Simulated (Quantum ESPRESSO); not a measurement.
# KMgI3 (invented, perovskite type): band edges, effective masses and transport, part 2 of 6

How do electrons and holes move in KMgI3 (invented, perovskite type)? Find the band edges, their curvature and the transport coefficients against doping.

Quantum ESPRESSO 7.5; DFT PBE, scalar-relativistic, plane waves, GBRV ultrasoft pseudopotentials.

So far, gap on the ground-state mesh (eV): step 2 (a first look on a coarse mesh) 1.19.

### Step 3. Relaxing the structure

Gaps and masses hang on the geometry, which is therefore relaxed at this level first.

Contents of relax.in:

```
&CONTROL
  calculation   = 'vc-relax'
  prefix        = 'x'
  outdir        = './tmp'
  pseudo_dir    = './pseudo'
  tprnfor       = .true.
  tstress       = .true.
  forc_conv_thr = 2.0d-05
  etot_conv_thr = 1.0d-07
  nstep         = 40
/
&SYSTEM
  ibrav       = 0
  nat         = 5
  ntyp        = 3
  ecutwfc     = 45.0
  ecutrho     = 270.0
  occupations = 'fixed'
  nbnd        = 22
/
&ELECTRONS
  conv_thr         = 1.0d-11
  mixing_beta      = 0.7
  electron_maxstep = 100
/
&IONS
/
&CELL
  press_conv_thr = 0.1
/
ATOMIC_SPECIES
 K      39.0983  K.upf
 Mg     24.3050  Mg.upf
 I     126.9045  I.upf
CELL_PARAMETERS angstrom
     5.840000000    0.000000000    0.000000000
     0.000000000    5.840000000    0.000000000
     0.000000000    0.000000000    5.840000000
ATOMIC_POSITIONS crystal
 K      0.000000000   0.000000000   0.000000000
 Mg     0.500000000   0.500000000   0.500000000
 I      0.500000000   0.500000000   0.000000000
 I      0.500000000   0.000000000   0.500000000
 I      0.000000000   0.500000000   0.500000000
K_POINTS automatic
 4 4 4 0 0 0
```

On the command line:

```console
$ OMP_NUM_THREADS=1 mpirun -n 4 pw.x -nk 4 -in relax.in > relax.out
```

What it wrote:

```text
[banner, memory and clock lines left out]
Program PWSCF v.7.5

     Message from routine setup:
     using ibrav=0 with symmetry is DISCOURAGED, use correct ibrav instead

     G-vector sticks info

     bravais-lattice index     =            0
     lattice parameter (alat)  =      11.0360  a.u.
     unit-cell volume          =    1344.1110 (a.u.)^3
     number of atoms/cell      =            5
     number of atomic types    =            3
     number of electrons       =        40.00
     number of Kohn-Sham states=           22
     kinetic-energy cutoff     =      45.0000  Ry
     charge density cutoff     =     270.0000  Ry
     scf convergence threshold =      1.0E-11
     mixing beta               =       0.7000
     number of iterations used =            8  plain     mixing
     energy convergence thresh.=      1.0E-07
     force convergence thresh. =      2.0E-05
     press convergence thresh. =      1.0E-01
     Exchange-correlation= SLA  PW   PBE  PBE
                           (   1   4   3   4   0   0   0)
     nstep                     =           40

     celldm(1)=  11.036001  celldm(2)=   0.000000  celldm(3)=   0.000000
     celldm(4)=   0.000000  celldm(5)=   0.000000  celldm(6)=   0.000000

     crystal axes: (cart. coord. in units of alat)
               a(1) = (   1.000000   0.000000   0.000000 )
               a(2) = (   0.000000   1.000000   0.000000 )
               a(3) = (   0.000000   0.000000   1.000000 )

     reciprocal axes: (cart. coord. in units 2 pi/alat)
               b(1) = (  1.000000  0.000000  0.000000 )
               b(2) = (  0.000000  1.000000  0.000000 )
               b(3) = (  0.000000  0.000000  1.000000 )

     PseudoPot. # 1 for K  read from file:
     ./pseudo/K.upf
     Pseudo is Ultrasoft + core correction, Zval =  9.0
     Using radial grid of  841 points,  6 beta functions with:
                l(1) =   0
                l(2) =   0
                l(3) =   1
                l(4) =   1
                l(5) =   2
                l(6) =   2
     Q(r) pseudized with  6 coefficients,  rinner =    1.500   1.500   1.500
                                                       1.500   1.500

     PseudoPot. # 2 for Mg read from file:
     ./pseudo/Mg.upf
     Pseudo is Ultrasoft, Zval = 10.0
     Using radial grid of  821 points,  7 beta functions with:
                l(1) =   0
                l(2) =   0
                l(3) =   0
                l(4) =   1
                l(5) =   1
                l(6) =   2
                l(7) =   2
     Q(r) pseudized with  8 coefficients,  rinner =    1.200   1.200   1.200
                                                       1.200   1.200

     PseudoPot. # 3 for I  read from file:
     ./pseudo/I.upf
     Pseudo is Ultrasoft + core correction, Zval =  7.0
     Using radial grid of  893 points,  6 beta functions with:
                l(1) =   0
                l(2) =   0
                l(3) =   1
[...]
Q(r) pseudized with  8 coefficients,  rinner =    1.500   1.500   1.500
                                                       1.500   1.500

     atomic species   valence    mass     pseudopotential
     K                 9.00    39.09830     K ( 1.00)
     Mg               10.00    24.30500     Mg( 1.00)
     I                 7.00   126.90450     I ( 1.00)

     48 Sym. Ops., with inversion, found

   Cartesian axes

     site n.     atom                  positions (alat units)
         1        K      tau(   1) = (   0.0000000   0.0000000   0.0000000  )
         2        Mg     tau(   2) = (   0.5000000   0.5000000   0.5000000  )
         3        I      tau(   3) = (   0.5000000   0.5000000   0.0000000  )
         4        I      tau(   4) = (   0.5000000   0.0000000   0.5000000  )
         5        I      tau(   5) = (   0.0000000   0.5000000   0.5000000  )

     number of k points=    10
                       cart. coord. in units 2pi/alat
        k(    1) = (   0.0000000   0.0000000   0.0000000), wk =   0.0312500
        k(    2) = (   0.0000000   0.0000000   0.2500000), wk =   0.1875000
        k(    3) = (   0.0000000   0.0000000  -0.5000000), wk =   0.0937500
        k(    4) = (   0.0000000   0.2500000   0.2500000), wk =   0.3750000
        k(    5) = (   0.0000000   0.2500000  -0.5000000), wk =   0.3750000
        k(    6) = (   0.0000000  -0.5000000  -0.5000000), wk =   0.0937500
        k(    7) = (   0.2500000   0.2500000   0.2500000), wk =   0.2500000
        k(    8) = (   0.2500000   0.2500000  -0.5000000), wk =   0.3750000
        k(    9) = (   0.2500000  -0.5000000  -0.5000000), wk =   0.1875000
        k(   10) = (  -0.5000000  -0.5000000  -0.5000000), wk =   0.0312500

     Dense  grid:   100401 G-vectors     FFT dimensions: (  60,  60,  60)

     Smooth grid:    54891 G-vectors     FFT dimensions: (  48,  48,  48)

     Check: negative core charge=   -0.000002

     Initial potential from superposition of free atoms

     starting charge      39.1960, renormalised to      40.0000
     Starting wfcs are   25 randomized atomic wfcs

     per-process dynamical memory:    83.0 Mb

     Self-consistent Calculation

     iteration #  1     ecut=    45.00 Ry     beta= 0.70
     Davidson diagonalization with overlap
     ethr =  1.00E-02,  avg # of iterations =  2.6

     Threshold (ethr) on eigenvalues was too large:
     Diagonalizing with lowered threshold

     Davidson diagonalization with overlap
     ethr =  5.82E-04,  avg # of iterations =  2.9

     total energy              =    -379.62099563 Ry
     estimated scf accuracy    <       0.21891721 Ry

     iteration #  2     ecut=    45.00 Ry     beta= 0.70
     Davidson diagonalization with overlap
     ethr =  5.47E-04,  avg # of iterations =  3.8

     total energy              =    -379.68193647 Ry
     estimated scf accuracy    <       0.01698698 Ry

     iteration #  3     ecut=    45.00 Ry     beta= 0.70
     Davidson diagonalization with overlap
     ethr =  4.25E-05,  avg # of iterations =  5.1

     total energy              =    -379.68557265 Ry
     estimated scf accuracy    <       0.00073142 Ry

     iteration #  4     ecut=    45.00 Ry     beta= 0.70
     Davidson diagonalization with overlap
     ethr =  1.83E-06,  avg # of iterations =  7.4

     total energy              =    -379.68590076 Ry
     estimated scf accuracy    <       0.00003125 Ry

     iteration #  5     ecut=    45.00 Ry     beta= 0.70
     Davidson diagonalization with overlap
     ethr =  7.81E-08,  avg # of iterations =  5.5

     total energy              =    -379.68592407 Ry
     estimated scf accuracy    <       0.00000050 Ry

[...]
./pseudo/Mg.upf
     Pseudo is Ultrasoft, Zval = 10.0
     Using radial grid of  821 points,  7 beta functions with:
[...]
l(6) =   2
                l(7) =   2
     Q(r) pseudized with  8 coefficients,  rinner =    1.200   1.200   1.200
                                                       1.200   1.200

     PseudoPot. # 3 for I  read from file:
     ./pseudo/I.upf
     Pseudo is Ultrasoft + core correction, Zval =  7.0
     Using radial grid of  893 points,  6 beta functions with:
                l(1) =   0
                l(2) =   0
                l(3) =   1
                l(4) =   1
                l(5) =   2
                l(6) =   2
     Q(r) pseudized with  8 coefficients,  rinner =    1.500   1.500   1.500
                                                       1.500   1.500

     atomic species   valence    mass     pseudopotential
     K                 9.00    39.09830     K ( 1.00)
     Mg               10.00    24.30500     Mg( 1.00)
     I                 7.00   126.90450     I ( 1.00)

     48 Sym. Ops., with inversion, found

   Cartesian axes

     site n.     atom                  positions (alat units)
         1        K      tau(   1) = (   0.0000000   0.0000000   0.0000000  )
         2        Mg     tau(   2) = (   0.5007376   0.5007376   0.5007376  )
         3        I      tau(   3) = (   0.5007376   0.5007376   0.0000000  )
         4        I      tau(   4) = (   0.5007376   0.0000000   0.5007376  )
         5        I      tau(   5) = (   0.0000000   0.5007376   0.5007376  )

     number of k points=    10
                       cart. coord. in units 2pi/alat
        k(    1) = (   0.0000000   0.0000000   0.0000000), wk =   0.0312500
        k(    2) = (   0.0000000   0.0000000   0.2496318), wk =   0.1875000
        k(    3) = (   0.0000000   0.0000000  -0.4992635), wk =   0.0937500
        k(    4) = (   0.0000000   0.2496318   0.2496318), wk =   0.3750000
        k(    5) = (   0.0000000   0.2496318  -0.4992635), wk =   0.3750000
        k(    6) = (   0.0000000  -0.4992635  -0.4992635), wk =   0.0937500
        k(    7) = (   0.2496318   0.2496318   0.2496318), wk =   0.2500000
        k(    8) = (   0.2496318   0.2496318  -0.4992635), wk =   0.3750000
        k(    9) = (   0.2496318  -0.4992635  -0.4992635), wk =   0.1875000
        k(   10) = (  -0.4992635  -0.4992635  -0.4992635), wk =   0.0312500

     Dense  grid:   101073 G-vectors     FFT dimensions: (  60,  60,  60)

     Smooth grid:    54963 G-vectors     FFT dimensions: (  48,  48,  48)

     Check: negative core charge=   -0.000002

     Initial potential from superposition of free atoms

     starting charge      39.1960, renormalised to      40.0000
     Starting wfcs are   25 randomized atomic wfcs

     per-process dynamical memory:    83.4 Mb

     Self-consistent Calculation

[...]
total energy              =    -379.68596857 Ry
[...]
iteration #  8     ecut=    45.00 Ry     beta= 0.70
     Davidson diagonalization with overlap
     ethr =  3.92E-10,  avg # of iterations =  2.0

     total energy              =    -379.68596859 Ry
     estimated scf accuracy    <          2.9E-09 Ry

     iteration #  9     ecut=    45.00 Ry     beta= 0.70
     Davidson diagonalization with overlap
     ethr =  7.20E-12,  avg # of iterations =  8.0

     total energy              =    -379.68596860 Ry
     estimated scf accuracy    <          7.0E-11 Ry

     iteration # 10     ecut=    45.00 Ry     beta= 0.70
     Davidson diagonalization with overlap
     ethr =  1.74E-13,  avg # of iterations =  7.0

     total energy              =    -379.68596860 Ry
     estimated scf accuracy    <          1.8E-10 Ry

     iteration # 11     ecut=    45.00 Ry     beta= 0.70
     Davidson diagonalization with overlap
     ethr =  1.74E-13,  avg # of iterations =  3.4

     total energy              =    -379.68596860 Ry
     estimated scf accuracy    <          1.6E-12 Ry

     iteration # 12     ecut=    45.00 Ry     beta= 0.70
     Davidson diagonalization with overlap
     ethr =  1.00E-13,  avg # of iterations =  1.1

     total energy              =    -379.68596860 Ry
     estimated scf accuracy    <          3.0E-12 Ry

     iteration # 13     ecut=    45.00 Ry     beta= 0.70
     Davidson diagonalization with overlap
     ethr =  1.00E-13,  avg # of iterations =  1.0

     total energy              =    -379.68596860 Ry
     estimated scf accuracy    <          1.5E-12 Ry

     iteration # 14     ecut=    45.00 Ry     beta= 0.70
     Davidson diagonalization with overlap
     ethr =  1.00E-13,  avg # of iterations =  1.0

     total energy              =    -379.68596860 Ry
     estimated scf accuracy    <          6.1E-13 Ry

     iteration # 15     ecut=    45.00 Ry     beta= 0.70
     Davidson diagonalization with overlap
     ethr =  1.00E-13,  avg # of iterations =  1.0

     End of self-consistent calculation

          k = 0.0000 0.0000 0.0000 (  6931 PWs)   bands (ev):

[...]
k = 0.0000 0.0000 0.2496 (  6896 PWs)   bands (ev):

[...]
k = 0.0000 0.0000-0.4993 (  6848 PWs)   bands (ev):

[...]
k = 0.0000 0.2496 0.2496 (  6889 PWs)   bands (ev):

[...]
k = 0.0000 0.2496-0.4993 (  6856 PWs)   bands (ev):

[...]
k = 0.0000-0.4993-0.4993 (  6872 PWs)   bands (ev):

[...]
1.3120   1.3120   1.5789   2.5565   7.5412   7.9140

          k = 0.2496 0.2496 0.2496 (  6899 PWs)   bands (ev):

   -73.4120 -40.1727 -40.1727 -40.1727 -27.2597 -10.7196 -10.7164 -10.7164
    -9.0632  -8.6635  -8.6635  -1.2801   0.3838   0.3838   0.7010   1.0305
     1.0305   2.1315   2.1622   2.1622   5.5882   7.2127

          k = 0.2496 0.2496-0.4993 (  6886 PWs)   bands (ev):

   -73.4120 -40.1727 -40.1727 -40.1727 -27.2597 -10.7212 -10.7170 -10.7152
    -8.9332  -8.7875  -8.6614  -1.5162   0.4312   0.6074   0.6174   0.6780
     1.3360   2.0289   2.1538   2.2631   6.5273   7.2240

          k = 0.2496-0.4993-0.4993 (  6920 PWs)   bands (ev):

   -73.4120 -40.1727 -40.1727 -40.1727 -27.2597 -10.7189 -10.7189 -10.7151
    -8.8025  -8.7825  -8.7825  -1.8210   0.2387   0.5629   0.5629   0.9330
     1.5860   2.1407   2.1407   2.5664   6.8716   7.4233

          k =-0.4993-0.4993-0.4993 (  6872 PWs)   bands (ev):

   -73.4120 -40.1727 -40.1727 -40.1727 -27.2597 -10.7169 -10.7169 -10.7169
    -8.7816  -8.7816  -8.7816  -2.1627   0.2938   0.2938   0.2938   1.5932
     1.5932   2.5765   2.5765   2.5765   6.3655   6.9444

     highest occupied, lowest unoccupied level (ev):     2.5765    3.7632

!    total energy              =    -379.68596860 Ry
     estimated scf accuracy    <          1.3E-14 Ry

     The total energy is the sum of the following terms:
     one-electron contribution =    -159.14269669 Ry
     hartree contribution      =      87.04837079 Ry
     xc contribution           =    -171.26429260 Ry
     ewald contribution        =    -136.32735010 Ry

     convergence has been achieved in  15 iterations

     Forces acting on atoms (cartesian axes, Ry/au):

     atom    1 type  1   force =     0.00000000    0.00000000    0.00000000
     atom    2 type  2   force =     0.00000000    0.00000000    0.00000000
     atom    3 type  3   force =     0.00000000    0.00000000    0.00000000
     atom    4 type  3   force =     0.00000000    0.00000000    0.00000000
     atom    5 type  3   force =     0.00000000    0.00000000    0.00000000

     Total force =     0.000000     Total SCF correction =     0.000000

     Computing stress (Cartesian axis) and pressure

          total   stress  (Ry/bohr**3)                   (kbar)     P=        0.03
   0.00000023   0.00000000   0.00000000            0.03        0.00        0.00
   0.00000000   0.00000023   0.00000000            0.00        0.03        0.00
   0.00000000   0.00000000   0.00000023            0.00        0.00        0.03

     XML data file, charge density, pseudopotentials, collected wavefunctions
```

Run time: 1.7 min. Hardware: 4 MPI ranks of Arm Neoverse V2, shared host; peak memory 0.22 GiB; 6.9 min of CPU time.

Relaxation path:

| step | energy less that of the first step (eV) | largest force (eV/Å) | volume (Å³) |
| --- | --- | --- | --- |
| 1 | 0.0000 | 0.0000 | 199.18 |
| 2 | 0.0000 | 0.0000 | 199.27 |
| 3 | -0.0001 | 0.0000 | 199.37 |
| 4 | -0.0001 | 0.0000 | 199.51 |
| 5 | -0.0002 | 0.0000 | 199.74 |
| 6 | -0.0002 | 0.0000 | 200.06 |
| 7 | -0.0002 | 0.0000 | 200.06 |
| 8 | -0.0006 | 0.0000 | 200.06 |

| conventional cell, symmetrised | before | after | change |
| --- | --- | --- | --- |
| a (Å) | 5.840 | 5.849 | +0.1 % |
| b (Å) | 5.840 | 5.849 | +0.1 % |
| c (Å) | 5.840 | 5.849 | +0.1 % |
| volume (Å³/atom) | 39.84 | 40.01 | +0.4 % |

The relaxed structure:

```xyz
5
Lattice="5.8486 0.0000 0.0000 0.0000 5.8486 0.0000 0.0000 0.0000 5.8486" Properties=species:S:1:pos:R:3 pbc="T T T"
K     0.0000    0.0000    0.0000
Mg    2.9243    2.9243    2.9243
I     2.9243    2.9243    0.0000
I     2.9243    0.0000    2.9243
I     0.0000    2.9243    2.9243
```

This step gave:

| Property | Result |
| --- | --- |
| free energy | -5165.8908 eV |
| energy per atom | -1033.1782 eV |
| volume per atom | 40.01 Å³ |
| pressure | 0.003000 GPa |
| gap on the ground-state mesh | 1.187 eV |

The cell grew by 0.4 % in volume.

[end of part 2 of 6]

[Launcher and loader lines and one remark on files are left out of these logs.]

[Logs are printed without paths, hosts, clocks, repeated set-up lines and the standing remarks that a program may print on its own settings, such as how far it seeks lower states.]

[Hosts, paths, dates, database ids (printed as entryN), source tags and the programs' standing remarks are cut or masked in the printed files.]
